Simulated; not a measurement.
# Simulated STM of Pd(110)-(3x1)-Br, longbridge site

Wanted: filled- and empty-state images of Pd(110)-(3x1)-Br, longbridge site.

Main program and level: unnamed code; plane-wave DFT, PBE, built-in PAW, in the first sound run; inputs show where later runs differ.

This is a report of a sequence of runs, with most program output left out.

## Step 1: The structure

The cell holds 16 atoms: 15 Pd and 1 Br. Its edges and angles: a = 3.890 Å, b = 8.252 Å, c = 24.288 Å, α = 90.0°, β = 90.0°, γ = 90.0°. Vacuum lies along c.

## Step 2: Relaxation

The structure is relaxed first, because levels and dipoles at a surface follow the positions of the outer atoms.

Input file input.yaml:

```yaml
crystal:
  lattice:
    - [3.89, 0.0, 0.0]
    - [0.0, 8.2519361364, 0.0]
    - [0.0, 0.0, 24.2882991516]
  atoms:
    - { symbol: Pd, position: [0.0, 0.0, 0.3499627515] }
    - { symbol: Pd, position: [0.0, 0.33333333, 0.3499627515] }
    - { symbol: Pd, position: [0.0, 0.66666667, 0.3499627515] }
    - { symbol: Pd, position: [0.5, 0.16666667, 0.4065876588] }
    - { symbol: Pd, position: [0.5, 0.5, 0.4065876588] }
    - { symbol: Pd, position: [0.5, 0.83333333, 0.4065876588] }
    - { symbol: Pd, position: [0.0, 0.0, 0.4632125662] }
    - { symbol: Pd, position: [0.0, 0.33333333, 0.4632125662] }
    - { symbol: Pd, position: [0.0, 0.66666667, 0.4632125662] }
    - { symbol: Pd, position: [0.5, 0.16666667, 0.5198374736] }
    - { symbol: Pd, position: [0.5, 0.5, 0.5198374736] }
    - { symbol: Pd, position: [0.5, 0.83333333, 0.5198374736] }
    - { symbol: Pd, position: [0.0, 0.0, 0.5764623809] }
    - { symbol: Pd, position: [0.0, 0.33333333, 0.5764623809] }
    - { symbol: Pd, position: [0.0, 0.66666667, 0.5764623809] }
    - { symbol: Br, position: [0.5, 0.0, 0.6500372485] }
kpoints:
  mp_grid: { grid: [7, 4, 1] }
hamiltonian:
  xc: pbe
scf:
  occupations: { method: fermi_dirac, width: 0.1 }
  convergence: { dr2_threshold: 1.0e-08 }
efield:
  axis: 3
  dipole_correction: true
  ramp_position: 0.97
  ramp_width: 0.06
relax:
  f_tol: 0.015
  max_steps: 90
  constraints: [{ sites: [0, 1, 2, 3, 4, 5] }]
output:
  write_potential: true
  write_density: true
  volumetric_format: npy
```

Launch:

```sh
dft run input.yaml --threads 4 --pin off --max-ram 12288MiB --backend cpu --events-out ev --progress --plain --runs-dir out
```

Wall time 3.8 min (4 threads of Arm Neoverse V2, shared host); peak memory 2.9 GiB.

This run has no spin polarisation although its electron count is odd.

Step by step:

| step | energy less that of the first step (eV) | largest force component (eV/Å) |
| --- | --- | --- |
| 1 | 0.0000 | 0.9079 |
| 2 | -0.1521 | 0.1973 |
| 3 | -0.1593 | 0.0264 |
| 4 | -0.1595 | 0.0292 |
| 5 | -0.1597 | 0.0014 |

Forces are held to the 4 operations that the run works with; a distortion that breaks them can't arise in this run.

The atoms that moved most (Å):

| atom | dx | dy | dz | length |
| --- | --- | --- | --- | --- |
| Pd13 | 0.000 | 0.000 | 0.229 | 0.229 |
| Pd10 | 0.000 | -0.012 | 0.126 | 0.126 |
| Pd12 | 0.000 | 0.012 | 0.126 | 0.126 |
| Pd11 | 0.000 | 0.000 | 0.104 | 0.104 |
| Br16 | 0.000 | 0.000 | 0.069 | 0.069 |
| Pd7 | 0.000 | 0.000 | 0.067 | 0.067 |
| Pd15 | 0.000 | -0.014 | 0.039 | 0.041 |
| Pd14 | 0.000 | 0.014 | 0.039 | 0.041 |

This step gave:

```
energy at zero smearing        : -107370.8859 eV
work function, upper face      : 5.259 eV
work function, lower face      : 4.837 eV
dipole along the normal        : -0.07484 e·Å
step between the vacuum levels : 0.4219 eV
```

The relaxation took 5 steps and lowered the energy by 0.16 eV; the largest force on the free atoms ends at 0.0014 eV/Å.

The work function of the upper face is 5.26 eV.

## Step 3: Images and spectra

This step: plane-wave DFT, PBE, built-in PAW; Tersoff-Hamann images.

In the Tersoff-Hamann model the current follows the density of the states between the Fermi level and the bias, at the tip's place. That density is a faint tail, so the mesh is dense, empty bands are added and converged tightly, and narrow windows give the spectrum.

Input file input.yaml:

```yaml
crystal:
  lattice:
    - [3.89, 0.0, 0.0]
    - [0.0, 8.2519361364, 0.0]
    - [0.0, 0.0, 24.2882991516]
  atoms:
    - { symbol: Pd, position: [0.0, 0.0, 0.3499627515] }
    - { symbol: Pd, position: [0.0, 0.33333333, 0.3499627515] }
    - { symbol: Pd, position: [0.0, 0.66666667, 0.3499627515] }
    - { symbol: Pd, position: [0.5, 0.16666667, 0.4065876588] }
    - { symbol: Pd, position: [0.5, 0.5, 0.4065876588] }
    - { symbol: Pd, position: [0.5, 0.83333333, 0.4065876588] }
    - { symbol: Pd, position: [0.0, 0.0, 0.465983046] }
    - { symbol: Pd, position: [0.0, 0.333081513, 0.4646896559] }
    - { symbol: Pd, position: [0.0, 0.666918487, 0.4646896559] }
    - { symbol: Pd, position: [0.5, 0.1651551497, 0.5250078645] }
    - { symbol: Pd, position: [0.5, 0.5, 0.5241358478] }
    - { symbol: Pd, position: [0.5, 0.8348448503, 0.5250078645] }
    - { symbol: Pd, position: [0.0, 0.0, 0.585899747] }
    - { symbol: Pd, position: [0.0, 0.3350205824, 0.5780612189] }
    - { symbol: Pd, position: [0.0, 0.6649794176, 0.5780612189] }
    - { symbol: Br, position: [0.5, 0.0, 0.6528982689] }
kpoints:
  mp_grid: { grid: [16, 8, 1] }
hamiltonian:
  xc: pbe
scf:
  occupations: { method: fermi_dirac, width: 0.05 }
  convergence: { dr2_threshold: 1.0e-09 }
  n_extra_bands: 31
efield:
  axis: 3
  dipole_correction: true
  ramp_position: 0.97
  ramp_width: 0.06
output:
  band_densities:
    - { e_range: [-0.05, 0] }
    - { e_range: [-0.4, 0] }
    - { e_range: [-1.2, 0] }
    - { e_range: [0, 0.05] }
    - { e_range: [0, 0.4] }
    - { e_range: [0, 1.2] }
    - { e_range: [-2.0, -1.8] }
    - { e_range: [-1.8, -1.6] }
    - { e_range: [-1.6, -1.4] }
    - { e_range: [-1.4, -1.2] }
    - { e_range: [-1.2, -1.0] }
    - { e_range: [-1.0, -0.8] }
    - { e_range: [-0.8, -0.6] }
    - { e_range: [-0.6, -0.4] }
    - { e_range: [-0.4, -0.2] }
    - { e_range: [-0.2, 0.0] }
    - { e_range: [0.0, 0.2] }
    - { e_range: [0.2, 0.4] }
    - { e_range: [0.4, 0.6] }
    - { e_range: [0.6, 0.8] }
    - { e_range: [0.8, 1.0] }
    - { e_range: [1.0, 1.2] }
    - { e_range: [1.2, 1.4] }
    - { e_range: [1.4, 1.6] }
    - { e_range: [1.6, 1.8] }
    - { e_range: [1.8, 2.0] }
  band_residual_tolerance: 0.0001
  dos: { projected: true, e_range: [-5, 4] }
  write_potential: true
  write_density: true
  volumetric_format: npy
```

Run time: 5.2 min. Hardware: 4 threads; peak memory 6.8 GiB; 20 min of CPU time.

This step gave:

```
energy at zero smearing        : -107370.8504 eV
work function, upper face      : 5.265 eV
work function, lower face      : 4.861 eV
dipole along the normal        : -0.07158 e·Å
decay constant at -0.05 V      : 1.284 Å⁻¹
decay constant at -0.4 V       : 1.294 Å⁻¹
decay constant at -1.2 V       : 1.324 Å⁻¹
decay constant at +0.05 V      : 1.274 Å⁻¹
decay constant at +0.4 V       : 1.245 Å⁻¹
decay constant at +1.2 V       : 1.169 Å⁻¹
step between the vacuum levels : 0.4035 eV
```

Tip height over the top atom over a1 and a2. Constant current at the density 1.168e-06 e/Å^3, sample bias +0.05 V.

Ten even steps from '0' (1.84 Å) to '9' (3.96 Å), each cell a mean:
```
999999999999999999999999999
999999999999999999999999999
888888889999999999998888888
777778888888888888888887777
666677777777777777777777666
555555555666666666655555555
344444444444444444444444444
222222222222222222222222222
111111111000000000011111111
111000000000000000000000011
000000000000000000000000000
000000000000000000000000000
111111100000000000000111111
222222111111111111111122222
333333333333333333333333333
555555555555555555555555555
666666666777777777766666666
777777778888888888887777777
888888888888888888888888888
888999999999999999999999988
999999999999999999999999999
999999999999999999999999999
```
Columns: a1 from 0 to 0.963; rows upwards: a2 from 0 to 0.967.

Tip height over the top atom over a1 and a2. Constant current at the density 1.292e-05 e/Å^3, sample bias +1.2 V.

Values in Å, 12 rows by 16 columns, each cell a mean:
```
3.73 3.75 3.77 3.80 3.84 3.86 3.88 3.90 3.90 3.89 3.88 3.85 3.82 3.79 3.76 3.74
3.58 3.60 3.62 3.65 3.69 3.71 3.73 3.75 3.75 3.74 3.73 3.70 3.67 3.64 3.61 3.59
3.30 3.31 3.33 3.36 3.39 3.42 3.44 3.45 3.45 3.44 3.43 3.41 3.38 3.35 3.32 3.30
3.02 3.03 3.04 3.05 3.07 3.08 3.09 3.10 3.10 3.09 3.09 3.07 3.06 3.04 3.03 3.02
2.87 2.87 2.87 2.86 2.86 2.85 2.85 2.84 2.84 2.84 2.85 2.85 2.86 2.86 2.87 2.87
2.84 2.84 2.83 2.82 2.81 2.80 2.79 2.78 2.78 2.78 2.79 2.80 2.81 2.83 2.83 2.84
2.85 2.84 2.84 2.83 2.82 2.81 2.80 2.79 2.79 2.80 2.80 2.81 2.82 2.83 2.84 2.85
2.91 2.91 2.91 2.91 2.91 2.91 2.91 2.91 2.91 2.91 2.91 2.91 2.91 2.91 2.91 2.91
3.13 3.14 3.15 3.17 3.20 3.22 3.23 3.24 3.24 3.24 3.23 3.21 3.19 3.16 3.14 3.13
3.42 3.43 3.45 3.49 3.52 3.54 3.57 3.58 3.58 3.57 3.56 3.53 3.51 3.47 3.44 3.43
3.66 3.67 3.70 3.73 3.76 3.79 3.81 3.82 3.83 3.82 3.80 3.78 3.75 3.71 3.69 3.67
3.76 3.77 3.80 3.83 3.86 3.89 3.91 3.92 3.93 3.92 3.90 3.88 3.85 3.81 3.79 3.77
```
Columns: a1 from 0 to 0.963; rows upwards: a2 from 0 to 0.967.

Tip height over the top atom over a1 and a2. Constant current at the density 1.917e-07 e/Å^3, sample bias -0.05 V.

Ten even steps from '0' (2.23 Å) to '9' (3.90 Å), each cell a mean:
```
999999999999999999999999999
999999999999999999999999999
888888888888888888888888888
777777888888888888888877777
666666666666666666666666666
555555555555555555555555555
444444333333322333333344444
333332222211111111222223333
222222111100000000111122222
211111110000000000001111111
111111100000000000000111111
111111110000000000001111111
222221111100000000111112222
333222222111000011122222233
444433333322222222333333444
555555544444444444444555555
666666666666666666666666666
777777777777777777777777777
888888888888888888888888888
999999999999999999999999999
999999999999999999999999999
999999999999999999999999999
```
Columns: a1 from 0 to 0.963; rows upwards: a2 from 0 to 0.967.

Tip height over the top atom over a1 and a2. Constant current at the density 6.683e-06 e/Å^3, sample bias -1.2 V.

Ten even steps from '_' (2.39 Å) to '@' (3.95 Å), each cell a mean:
```
%%%%%%%%%%@@@@@@@@@@@@@@@@@@@@@@@@@@@@@@@@@@@@%%%%%%%%
%%%%%%%%%%%%%%@@@@@@@@@@@@@@@@@@@@@@@@@@@@%%%%%%%%%%%%
########%%%%%%%%%%%%%%@@@@@@@@@@@@%%%%%%%%%%%%%%######
********############%%%%%%%%%%%%%%%%############******
++++++++************################************++++++
============++++++++++++++++++++++++++++++++==========
::------------------================------------------
::::::::::::::::::::::::::::::::::::::::::::::::::::::
......................................................
..........____________________________________........
......____________________________________________....
........________________________________________......
..................____________________................
......................::::::::::::....................
::::::::----------------------------------------::::::
----============++++++++++++++++++++++++============--
++++++++++++********************************++++++++++
**********##############%%%%%%%%##############********
############%%%%%%%%%%%%%%%%%%%%%%%%%%%%%%%%##########
%%%%%%%%%%%%%%%%@@@@@@@@@@@@@@@@@@@@@@@@%%%%%%%%%%%%%%
%%%%%%%%%%@@@@@@@@@@@@@@@@@@@@@@@@@@@@@@@@@@@@%%%%%%%%
%%%%%%%%%%@@@@@@@@@@@@@@@@@@@@@@@@@@@@@@@@@@@@%%%%%%%%
```
Columns: a1 from 0 to 0.963; rows upwards: a2 from 0 to 0.967.

Density over a1 and a2. Constant height 3.5 Å over the top atom, sample bias -0.4 V.

Ten even steps from '0' (0.01 × 1e-5 e/Å³) to '9' (1.43 × 1e-5 e/Å³), each cell a mean:
```
555556677889999998877665555
444455566777788777766555444
333334445555666655554443333
222222233333333333333222222
111111122222222222222111111
000001111111111111111110000
000000000000000000000000000
000000000000000000000000000
000000000000000000000000000
000000000000000000000000000
000000000000000000000000000
000000000000000000000000000
000000000000000000000000000
000000000000000000000000000
000000000000000000000000000
000000000111111111100000000
111111111112222221111111111
222222223333333333332222222
333333344455555555444333333
444445556677777777665554444
445556677888999988877665554
555566778899999999887766555
```
Columns: a1 from 0 to 0.963; rows upwards: a2 from 0 to 0.967.

Local density of states 4 A over the top atom against energy, zero at the Fermi level; values in e/(Å³ eV):

| energy (eV) | mean over the cell | over Br (atom 16) | over Pd (atom 13) |
| --- | --- | --- | --- |
| -1.90 | 8.3e-7 | 3.1e-6 | 1.3e-6 |
| -1.70 | 1.1e-6 | 3.8e-6 | 1.8e-6 |
| -1.50 | 1.8e-6 | 6.7e-6 | 3.1e-6 |
| -1.30 | 1.7e-6 | 6.0e-6 | 3.3e-6 |
| -1.10 | 1.0e-6 | 3.4e-6 | 2.0e-6 |
| -0.90 | 7.1e-7 | 1.9e-6 | 9.6e-7 |
| -0.70 | 4.9e-7 | 1.3e-6 | 7.1e-7 |
| -0.50 | 1.5e-6 | 4.8e-6 | 2.5e-6 |
| -0.30 | 3.1e-6 | 1.1e-5 | 6.3e-6 |
| -0.10 | 2.1e-6 | 6.8e-6 | 4.5e-6 |
| -0.03 | 1.1e-6 | 3.0e-6 | 2.7e-6 |
| 0.03 | 6.5e-6 | 2.1e-5 | 1.5e-5 |
| 0.10 | 2.9e-6 | 9.5e-6 | 6.6e-6 |
| 0.30 | 4.8e-6 | 1.5e-5 | 1.1e-5 |
| 0.50 | 9.2e-7 | 3.2e-6 | 1.8e-6 |
| 0.70 | 4.9e-6 | 1.1e-5 | 7.7e-6 |
| 0.90 | 3.6e-6 | 8.0e-6 | 5.2e-6 |
| 1.10 | 3.0e-6 | 7.9e-6 | 4.9e-6 |
| 1.30 | 3.6e-6 | 9.9e-6 | 7.1e-6 |
| 1.50 | 3.3e-6 | 9.6e-6 | 6.1e-6 |
| 1.70 | 4.2e-6 | 1.2e-5 | 8.7e-6 |
| 1.90 | 3.9e-6 | 1.3e-5 | 7.0e-6 |

States from -1.2 to 0 eV. Table of planar mean of the window's density by height over the top atom:

| height over the top atom (Å) | planar mean of the window's density (e/Å³) |
| --- | --- |
| 1.50 | 0.00133 |
| 1.75 | 6.9e-4 |
| 2.00 | 3.6e-4 |
| 2.25 | 1.8e-4 |
| 2.50 | 9.5e-5 |
| 2.75 | 4.9e-5 |
| 3.00 | 2.5e-5 |
| 3.25 | 1.3e-5 |
| 3.50 | 6.7e-6 |
| 3.75 | 3.4e-6 |
| 4.00 | 1.8e-6 |
| 4.25 | 9.2e-7 |
| 4.50 | 4.7e-7 |
| 4.75 | 2.4e-7 |
| 5.00 | 1.3e-7 |
| 5.25 | 6.6e-8 |
| 5.50 | 3.4e-8 |
| 5.75 | 1.8e-8 |
| 6.00 | 9.3e-9 |
| 6.25 | 4.8e-9 |
| 6.50 | 2.5e-9 |
| 6.75 | 1.3e-9 |

Projected DOS per atom over height of the atomic layer and energy from the Fermi level. Layers: Pd3 Pd3 Pd3 Pd3 Pd3 Br from below.

Values in states/eV, 22 rows by 6 columns, each cell a mean:
```
0.01 0.02 0.01 0.01 0.01 0.02
0.02 0.02 0.02 0.02 0.02 0.03
0.02 0.02 0.02 0.02 0.02 0.03
0.02 0.03 0.03 0.03 0.03 0.03
0.03 0.03 0.03 0.03 0.03 0.03
0.04 0.04 0.04 0.04 0.04 0.04
0.05 0.04 0.05 0.05 0.05 0.06
0.08 0.07 0.09 0.07 0.10 0.09
0.11 0.12 0.13 0.18 0.25 0.39
1.73 1.76 1.78 1.62 1.55 0.56
3.44 2.60 1.93 2.58 2.76 0.61
2.52 1.95 1.41 2.05 2.06 0.45
2.66 1.72 2.15 1.69 2.25 0.70
2.80 1.19 1.62 1.35 2.53 0.99
2.57 1.99 1.87 2.10 2.55 0.91
2.35 2.04 2.40 2.08 2.21 0.64
1.83 2.25 1.73 2.18 1.89 1.11
1.83 2.46 1.35 2.07 1.60 0.54
0.92 1.76 1.73 1.66 1.39 1.51
0.79 2.02 2.45 1.95 1.50 1.96
0.47 1.76 2.78 1.93 1.01 1.80
0.16 0.49 0.80 0.68 0.51 1.78
```
Columns: height of the atomic layer (Å) from 8.5 to 15.9 (not evenly spaced); rows upwards: energy from the Fermi level (eV) from -4.97 to 3.92.

Band density in the cb plane at fractional x = 0.500, with atoms of Pd and Br within 0.2 Å of it.

Values in units of 1e-2 Å⁻³, 12 rows by 16 columns, each cell a mean:
```
0.0 0.0 0.6 0.7 0.0 0.8 0.7 0.0 0.1 0.1 0.0 0.0 0.0 0.0 0.0 0.0
0.0 0.0 2.8 3.2 0.1 3.0 1.9 0.0 0.0 0.0 0.0 0.0 0.0 0.0 0.0 0.0
0.0 0.0 2.5 2.5 0.1 3.0 1.4 0.0 0.0 0.0 0.0 0.0 0.0 0.0 0.0 0.0
0.0 0.0 0.2 0.3 0.0 0.4 0.2 0.0 0.0 0.0 0.0 0.0 0.0 0.0 0.0 0.0
0.0 0.0 0.7 0.7 0.0 0.9 0.5 0.0 0.0 0.0 0.0 0.0 0.0 0.0 0.0 0.0
0.0 0.0 3.2 3.4 0.1 3.4 1.9 0.0 0.0 0.0 0.0 0.0 0.0 0.0 0.0 0.0
0.0 0.0 2.7 2.9 0.1 3.0 1.6 0.0 0.0 0.0 0.0 0.0 0.0 0.0 0.0 0.0
0.0 0.0 0.3 0.3 0.0 0.3 0.2 0.0 0.0 0.0 0.0 0.0 0.0 0.0 0.0 0.0
0.0 0.0 0.6 0.7 0.0 1.0 0.4 0.0 0.0 0.0 0.0 0.0 0.0 0.0 0.0 0.0
0.0 0.0 3.0 3.1 0.1 3.2 1.6 0.0 0.0 0.0 0.0 0.0 0.0 0.0 0.0 0.0
0.0 0.0 2.3 2.6 0.1 2.7 1.8 0.0 0.1 0.1 0.0 0.0 0.0 0.0 0.0 0.0
0.0 0.0 0.2 0.3 0.0 0.3 0.3 0.0 0.1 0.1 0.0 0.0 0.0 0.0 0.0 0.0
```
Columns run along c (16.0 Å, from fractional 0.29 to 0.95 of the cell), rows up along b (8.3 Å). Atoms in or near the plane, at fractional coordinates: Pd at (0.41, 0.17), Pd at (0.41, 0.50), Pd at (0.41, 0.83), Pd at (0.53, 0.17), Pd at (0.52, 0.50), Pd at (0.53, 0.83), Br at (0.65, 0.00).

Band density in the cb plane at fractional x = 0.500, with atoms of Pd and Br within 0.2 Å of it.

Ten steps, logarithmic in the rise over the least value, from '0' (0.00 Å⁻³) to '9' (0.66 Å⁻³), each cell a mean:
```
00011123331001233321013422331000000000000000
00001257764113577642012333321000000000000000
00001479986214799863101222210000000000000000
00002479996214799863100011000000000000000000
00001479985213799852100000000000000000000000
00001256663102467531000000000000000000000000
00000123321000233210000000000000000000000000
00000012221000122210000000000000000000000000
00000246653102466531000000000000000000000000
00001378985214799852000000000000000000000000
00001479996214799862100000000000000000000000
00001479996214799852000000000000000000000000
00001357774113677741000000000000000000000000
00000134432001344321000000000000000000000000
00000012211000112110000000000000000000000000
00000135542001345421000000000000000000000000
00001368875103688742100000000000000000000000
00001479996214799863100000000000000000000000
00001479996214799863100111100000000000000000
00001368885113689752101333211000000000000000
00001235543102455531013433321000000000000000
00110112211001112110014401331000000000000000
```
Columns run along c (16.0 Å, from fractional 0.29 to 0.95 of the cell), rows up along b (8.3 Å). Atoms in or near the plane, at fractional coordinates: Pd at (0.41, 0.17), Pd at (0.41, 0.50), Pd at (0.41, 0.83), Pd at (0.53, 0.17), Pd at (0.52, 0.50), Pd at (0.53, 0.83), Br at (0.65, 0.00).

[end of part 1 of 2]

[Logs are printed without paths, hosts, clocks, repeated set-up lines and the standing remarks that a program may print on its own settings, such as how far it seeks lower states.]

[Hosts, paths, dates, database ids (printed as entryN), source tags and the programs' standing remarks are cut or masked in the printed files.]
